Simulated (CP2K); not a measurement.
**Near-edge X-ray absorption of 2-acetylpyrrole by TDDFT**

Where do the core excitations of 2-acetylpyrrole lie (C K edge), and which settings decide that?

Calculated with CP2K 2026.2; linear-response TDDFT with core-valence separation, all-electron GAPW.

## (1) Starting point

Bond lengths: C1–C2 1.509 Å, C2–O3 1.230 Å, C2–C4 1.454 Å, C4–C5 1.387 Å, C5–C6 1.414 Å, C6–C7 1.375 Å, C4–N8 1.379 Å, C7–N8 1.371 Å, C1–H9 1.094 Å, C1–H10 1.093 Å, C1–H11 1.093 Å, C5–H12 1.084 Å, C6–H13 1.083 Å, C7–H14 1.082 Å. Angles: C1–C2–O3 120.0°, C1–C2–C4 117.3°, O3–C2–C4 122.7°, C2–C1–H9 109.5°, C2–C1–H10 110.1°, C2–C1–H11 110.1°, H9–C1–H10 108.4°, H9–C1–H11 108.4°, H10–C1–H11 110.4°, C2–C4–C5 127.5°, C2–C4–N8 126.1°, C5–C4–N8 106.4°, C4–C5–C6 108.4°, C4–C5–H12 124.9°.

## (2) Relaxing the start structure

The start structure is a rough guess, built from the bonding pattern.

run.inp

```
&GLOBAL
  PROJECT mol
  RUN_TYPE GEO_OPT
  PRINT_LEVEL LOW
  PREFERRED_DIAG_LIBRARY SCALAPACK
&END GLOBAL
&MOTION
  &GEO_OPT
    OPTIMIZER BFGS
    MAX_ITER 60
    MAX_FORCE 6.0E-4
    MAX_DR 6.0E-3
    RMS_DR 3.0E-3
  &END GEO_OPT
&END MOTION
&FORCE_EVAL
  &DFT
    BASIS_SET_FILE_NAME BASIS_MOLOPT_UZH
    POTENTIAL_FILE_NAME POTENTIAL_UZH
    CHARGE 0
    &MGRID
      CUTOFF 320
      REL_CUTOFF 40
    &END MGRID
    &SCF
      EPS_SCF 1.0E-6
      MAX_SCF 60
    &END SCF
    &XC
      &XC_FUNCTIONAL PBE
      &END XC_FUNCTIONAL
    &END XC
  &END DFT
  &SUBSYS
    &CELL
      ABC 14 14 14
      PERIODIC XYZ
    &END CELL
    &TOPOLOGY
      &CENTER_COORDINATES
      &END CENTER_COORDINATES
    &END TOPOLOGY
    &COORD
      C    -2.345700    0.344200   -0.008600
      C    -1.303500   -0.685500   -0.371600
      O    -1.646600   -1.767300   -0.846600
      C     0.088000   -0.336900   -0.135300
      C     1.207400   -1.115100   -0.388100
      C     2.354800   -0.382100   -0.006700
      C     1.918800    0.830300    0.472200
      N     0.550800    0.850500    0.391700
      H    -3.341500   -0.047600   -0.237300
      H    -2.299200    0.564500    1.061400
      H    -2.191700    1.256200   -0.591700
      H     1.185500   -2.114300   -0.807600
      H     3.385600   -0.705700   -0.075100
      H     2.463800    1.679500    0.863000
      H    -0.026400    1.629400    0.680100
    &END COORD
    &KIND C
      BASIS_SET TZV2P-MOLOPT-PBE-GTH-q4
      POTENTIAL GTH-PBE-q4
    &END KIND
    &KIND O
      BASIS_SET TZV2P-MOLOPT-PBE-GTH-q6
      POTENTIAL GTH-PBE-q6
    &END KIND
    &KIND N
      BASIS_SET TZV2P-MOLOPT-PBE-GTH-q5
      POTENTIAL GTH-PBE-q5
    &END KIND
    &KIND H
      BASIS_SET TZV2P-MOLOPT-PBE-GTH-q1
      POTENTIAL GTH-PBE-q1
    &END KIND
  &END SUBSYS
&END FORCE_EVAL
```

Started as:

```
$ OMP_NUM_THREADS=2 cp2k.psmp -i run.inp -o run.out
```

Numbers of over 12 decimals in the logs are rounded to 6 here.

Output:

```text
 [... set-up and first SCF ...]
    19 DIIS/Diag.  0.11E-05    1.9     0.00000084       -64.2518383961 -7.96E-13
  *** SCF run converged in    19 steps ***
  Electronic density on regular grids:        -41.9999999864        0.0000000136
  Core density on regular grids:               41.9999999972       -0.0000000028
  Total charge density on r-space grids:        0.0000000108
  Total charge density g-space grids:           0.0000000108
  Overlap energy of the core charge distribution:               3.31326e-06
[...]
Total charge density on r-space grids:        0.0000000184
  Total charge density g-space grids:           0.0000000184
  Overlap energy of the core charge distribution:               2.92786e-06
  Self energy of the core charge distribution:               -156.223601
  Core Hamiltonian energy:                                     47.681153
  Hartree energy:                                              63.258535
  Exchange-correlation energy:                                -18.969568
  Total energy:                                               -64.253478
 ENERGY| Total FORCE_EVAL ( QS ) energy [hartree]            -64.253478
```

Run time: 5.1 min. Hardware: 2 threads of Arm Neoverse V1, shared host; peak memory 1.5 GiB; 8.6 min of CPU time.

The optimisation converged. Bond lengths (Å): C1–C2 1.524, C2–O3 1.237, C2–C4 1.462, C4–C5 1.397, C4–N8 1.391, C5–C6 1.411, C6–C7 1.392, C7–N8 1.368, C–H 1.084 to 1.101, N–H 1.013.

## (3) C K edge, PBEh(45%), aug-cc-pVDZ

One atom of each bonding pattern is excited: C1 (bonded to C and 3 H), C2 (bonded to 2 C and O), C4 (bonded to 2 C and N), C5 (bonded to 2 C and H), C6 (bonded to 2 C and H) and C7 (bonded to C, N and H).

run.inp

```
&GLOBAL
  PROJECT mol
  RUN_TYPE ENERGY
  PRINT_LEVEL LOW
  PREFERRED_DIAG_LIBRARY SCALAPACK
&END GLOBAL
&FORCE_EVAL
  &DFT
    BASIS_SET_FILE_NAME EMSL_BASIS_SETS
    POTENTIAL_FILE_NAME POTENTIAL
    AUTO_BASIS RI_XAS MEDIUM
    CHARGE 0
    &MGRID
      CUTOFF 300
      REL_CUTOFF 50
      NGRIDS 5
    &END MGRID
    &QS
      METHOD GAPW
    &END QS
    &POISSON
      PERIODIC NONE
      PSOLVER WAVELET
    &END POISSON
    &SCF
      SCF_GUESS ATOMIC
      EPS_SCF 1.0E-07
      MAX_SCF 60
    &END SCF
    &XC
      &XC_FUNCTIONAL
        &HYB_GGA_XC_PBEH
          _BETA 0.45
        &END HYB_GGA_XC_PBEH
      &END XC_FUNCTIONAL
      &HF
        FRACTION 0.45
        &MEMORY
          MAX_MEMORY 4800
        &END MEMORY
      &END HF
    &END XC
    &XAS_TDP
      &DONOR_STATES
        DEFINE_EXCITED BY_INDEX
        ATOM_LIST 1 2 4 5 6 7
        STATE_TYPES 1s 1s 1s 1s 1s 1s
        N_SEARCH 8
        LOCALIZE
      &END DONOR_STATES
      TAMM_DANCOFF T
      N_EXCITED 30
      GRID C 150 200
      &KERNEL
        RI_REGION 3
        &XC_FUNCTIONAL
          &HYB_GGA_XC_PBEH
            _BETA 0.45
          &END HYB_GGA_XC_PBEH
        &END XC_FUNCTIONAL
        &EXACT_EXCHANGE
          FRACTION 0.45
        &END EXACT_EXCHANGE
      &END KERNEL
    &END XAS_TDP
    &LOCALIZE
    &END LOCALIZE
  &END DFT
  &SUBSYS
    &CELL
      ABC 15 15 15
      PERIODIC NONE
    &END CELL
    &TOPOLOGY
      &CENTER_COORDINATES
      &END CENTER_COORDINATES
    &END TOPOLOGY
    &COORD
      C    -2.352610    0.355006   -0.000736
      C    -1.308633   -0.690659   -0.372994
      O    -1.643644   -1.782202   -0.848114
      C     0.098769   -0.364991   -0.150159
      C     1.237496   -1.137242   -0.394336
      C     2.366573   -0.384422   -0.006271
      C     1.907532    0.840601    0.470343
      N     0.542664    0.841859    0.379011
      H    -3.346063   -0.042310   -0.230946
      H    -2.306305    0.599596    1.071451
      H    -2.202729    1.287834   -0.565636
      H     1.214562   -2.137305   -0.812151
      H     3.405500   -0.689751   -0.063036
      H     2.444775    1.696480    0.863185
      H    -0.057886    1.607507    0.660390
    &END COORD
    &KIND C
      BASIS_SET aug-cc-pVDZ
      POTENTIAL ALL
    &END KIND
    &KIND O
      BASIS_SET aug-cc-pVDZ
      POTENTIAL ALL
    &END KIND
    &KIND N
      BASIS_SET aug-cc-pVDZ
      POTENTIAL ALL
    &END KIND
    &KIND H
      BASIS_SET aug-cc-pVDZ
      POTENTIAL ALL
    &END KIND
  &END SUBSYS
&END FORCE_EVAL
```

Output:

```text
[banner, memory and clock lines left out]
 [... set-up lines ...]
 [... banner ...]
 TOTAL NUMBERS AND MAXIMUM NUMBERS
  Total number of            - Atomic kinds:                                   4
                             - Atoms:                                         15
                             - Shell sets:                                    99
                             - Shells:                                       107
                             - Primitive Cartesian functions:                185
                             - Cartesian basis functions:                    263
                             - Spherical basis functions:                    247
  Maximum angular momentum of the orbital basis functions:                     2
 SCF PARAMETERS         Density guess:                                    ATOMIC
                        max_scf:                                              60
                        max_scf_history:                                       0
                        max_diis:                                              4
                        eps_scf:                                        1.00E-07
                        eps_scf_history:                                0.00E+00
                        eps_diis:                                       1.00E-01
                        eps_eigval:                                     1.00E-05
                        level_shift [a.u.]:                             0.000000
                        Mixing method:                           DIRECT_P_MIXING
                        No outer SCF
 Extrapolation method: initial_guess
 Number of electrons:                                                         58
 Number of occupied orbitals:                                                 29
 Number of molecular orbitals:                                                29
 Number of orbital functions:                                                247
 Number of independent orbital functions:                                    247
 SCF WAVEFUNCTION OPTIMIZATION
  Step     Update method      Time    Convergence         Total energy    Change
     1 P_Mix/Diag. 0.40E+00   37.1     2.27577476      -364.9632935799 -3.65E+02
     2 P_Mix/Diag. 0.40E+00    6.3     1.26179102      -363.6663625218  1.30E+00
     3 P_Mix/Diag. 0.40E+00    6.4     0.73172435      -363.0762438835  5.90E-01
     4 P_Mix/Diag. 0.40E+00    6.4     0.41706113      -362.7940476771  2.82E-01
     5 P_Mix/Diag. 0.40E+00    6.4     0.23615858      -362.6514705708  1.43E-01
     6 P_Mix/Diag. 0.40E+00    6.4     0.13235328      -362.5758523872  7.56E-02
     7 P_Mix/Diag. 0.40E+00    6.4     0.07328198      -362.5341797532  4.17E-02
     8 DIIS/Diag.  0.19E-02    6.4     0.06486767      -362.5105613566  2.36E-02
     9 DIIS/Diag.  0.52E-03    6.4     0.00112202      -362.4772520369  3.33E-02
    10 DIIS/Diag.  0.78E-03    6.4     0.00183431      -362.4772508881  1.15E-06
    11 DIIS/Diag.  0.32E-03    6.4     0.00073091      -362.4772526331 -1.74E-06
    12 DIIS/Diag.  0.95E-04    6.4     0.00015997      -362.4772528467 -2.14E-07
    13 DIIS/Diag.  0.32E-04    6.4     0.00001885      -362.4772528530 -6.38E-09
    14 DIIS/Diag.  0.18E-04    6.4     0.00000533      -362.4772528536 -5.41E-10
    15 DIIS/Diag.  0.17E-05    6.4     0.00000451      -362.4772528537 -1.37E-10
    16 DIIS/Diag.  0.86E-06    6.5     0.00000182      -362.4772528537 -1.53E-11
    17 DIIS/Diag.  0.83E-06    6.4     0.00000081      -362.4772528537 -2.27E-13
    18 DIIS/Diag.  0.26E-06    6.4     0.00000040      -362.4772528537 -1.53E-12
    19 DIIS/Diag.  0.39E-06    6.5     0.00000015      -362.4772528537  3.41E-13
    20 DIIS/Diag.  0.15E-06    6.4     0.00000006      -362.4772528537 -1.71E-13
  *** SCF run converged in    20 steps ***
  Electronic density on regular grids:        -43.0854149276       14.9145850724
  Core density on regular grids:               58.0000000000       -0.0000000000
  Hard and soft densities (Lebedev):         -311.3923755237     -296.4777898867
  Total Rho_soft + Rho1_hard - Rho1_soft      -58.0000005645
  Total charge density (r-space):              -0.0000005645
  Total Rho_soft + Rho0_soft (g-space):        -0.0000006585
  Overlap energy of the core charge distribution:               1.03263e-05
  Self energy of the core charge distribution:               -305.259494
  Core Hamiltonian energy:                                    -54.554036
  Hartree energy:                                             112.936919
  Exchange-correlation energy:                                -11.614778
  Hartree-Fock Exchange energy:                               -21.769616
  GAPW| Exc from hard and soft atomic rho1:                   -16.859803
  GAPW| local Eh = 1 center integrals:                        -65.356454
  Total energy:                                              -362.477253
  !===========================================================================!
  !                              XAS TDP                                      !
  !    Starting TDDFPT driven X-rays absorption spectroscopy calculations     !
  !===========================================================================!
  # Create and initialize the XAS_TDP environment
 LOCALIZE| The spread relative to a set of orbitals is computed
[...]
# Diagonalize localized MOs wrt the KS matrix in the subspace of each excited
    atom for better donor state identification.
  # Assign the relevant subset of the    8  lowest energy MOs to excited atoms
                    Associated    Associated        Distance to   MO spread (Ang^2)
  Spin  MO index    atom index     atom kind    MO center (Ang)   -w_i ln(|z_ij|^2)
     1         3             2             C          7.045E-05           2.755E-02
     1         4             7             C          1.054E-04           2.757E-02
     1         5             4             C          9.904E-05           2.757E-02
     1         6             1             C          2.331E-05           2.757E-02
     1         7             5             C          2.499E-05           2.757E-02
     1         8             6             C          2.235E-05           2.757E-02
  # Integrating the xc kernel on the atomic grids ...
      Excited atom, natoms in RI_REGION:
                 1                    9
                 2                   11
                 4                   12
                 5                    9
                 6                    8
                 7                    8
  # Computing the RI 3-center Coulomb integrals ...
  # Computing the RI 3-center Exchange integrals for batch    1(/   3) of 2 atoms of kind: C
  # Start of calculations for donor state of type 1s for atom   5 of kind C
    The following localized MO(s) have been associated with the donor state(s)
    based on the overlap with the components of a minimal STO basis:
                                             Spin   MO index     overlap(sum)
                                                1          7          0.97509
    The next best overlap for spin 1 is 0.00000 for MO with index    1
    Mulliken population analysis retricted to the associated MO(s) yields:
                                                  Spin  MO index     charge
                                                     1         7      0.973
    Calculations done:
    First singlet XAS excitation energy (eV):                281.128203
  # Start of calculations for donor state of type 1s for atom   7 of kind C
    The following localized MO(s) have been associated with the donor state(s)
    based on the overlap with the components of a minimal STO basis:
                                             Spin   MO index     overlap(sum)
                                                1          4          0.98520
    The next best overlap for spin 1 is 0.00000 for MO with index    1
    Mulliken population analysis retricted to the associated MO(s) yields:
                                                  Spin  MO index     charge
                                                     1         4      0.984
    Calculations done:
    First singlet XAS excitation energy (eV):                282.237075
  # Computing the RI 3-center Exchange integrals for batch    2(/   3) of 2 atoms of kind: C
  # Start of calculations for donor state of type 1s for atom   4 of kind C
    The following localized MO(s) have been associated with the donor state(s)
    based on the overlap with the components of a minimal STO basis:
                                             Spin   MO index     overlap(sum)
                                                1          5          0.98524
    The next best overlap for spin 1 is 0.00000 for MO with index    1
    Mulliken population analysis retricted to the associated MO(s) yields:
                                                  Spin  MO index     charge
                                                     1         5      0.984
    Calculations done:
    First singlet XAS excitation energy (eV):                282.174609
  # Start of calculations for donor state of type 1s for atom   6 of kind C
    The following localized MO(s) have been associated with the donor state(s)
    based on the overlap with the components of a minimal STO basis:
                                             Spin   MO index     overlap(sum)
                                                1          8          0.97884
    The next best overlap for spin 1 is 0.00000 for MO with index    1
    Mulliken population analysis retricted to the associated MO(s) yields:
                                                  Spin  MO index     charge
                                                     1         8      0.977
    Calculations done:
    First singlet XAS excitation energy (eV):                282.321676
  # Computing the RI 3-center Exchange integrals for batch    3(/   3) of 2 atoms of kind: C
  # Start of calculations for donor state of type 1s for atom   1 of kind C
    The following localized MO(s) have been associated with the donor state(s)
    based on the overlap with the components of a minimal STO basis:
                                             Spin   MO index     overlap(sum)
                                                1          6          0.98913
    The next best overlap for spin 1 is 0.00000 for MO with index    1
    Mulliken population analysis retricted to the associated MO(s) yields:
                                                  Spin  MO index     charge
                                                     1         6      0.989
    Calculations done:
    First singlet XAS excitation energy (eV):                282.673772
  # Start of calculations for donor state of type 1s for atom   2 of kind C
    The following localized MO(s) have been associated with the donor state(s)
    based on the overlap with the components of a minimal STO basis:
                                             Spin   MO index     overlap(sum)
                                                1          3          0.99166
    The next best overlap for spin 1 is 0.00000 for MO with index    1
    Mulliken population analysis retricted to the associated MO(s) yields:
                                                  Spin  MO index     charge
                                                     1         3      0.991
    Calculations done:
    First singlet XAS excitation energy (eV):                281.994647
  !===========================================================================!
  !     End of TDDFPT driven X-rays absorption spectroscopy calculations      !
  !===========================================================================!
 ENERGY| Total FORCE_EVAL ( QS ) energy [hartree]           -362.477253
```

It took 3.3 min on 2 threads; peak memory 3.6 GiB.

(Continued in part 2 of 2.)

[Banner, clock and machine lines of the logs are left out without a mark of their own.]

[Logs are printed without paths, hosts, clocks, repeated set-up lines and the standing remarks that a program may print on its own settings, such as how far it seeks lower states.]

[Hosts, paths, dates, database ids (printed as entryN), source tags and the programs' standing remarks are cut or masked in the printed files.]
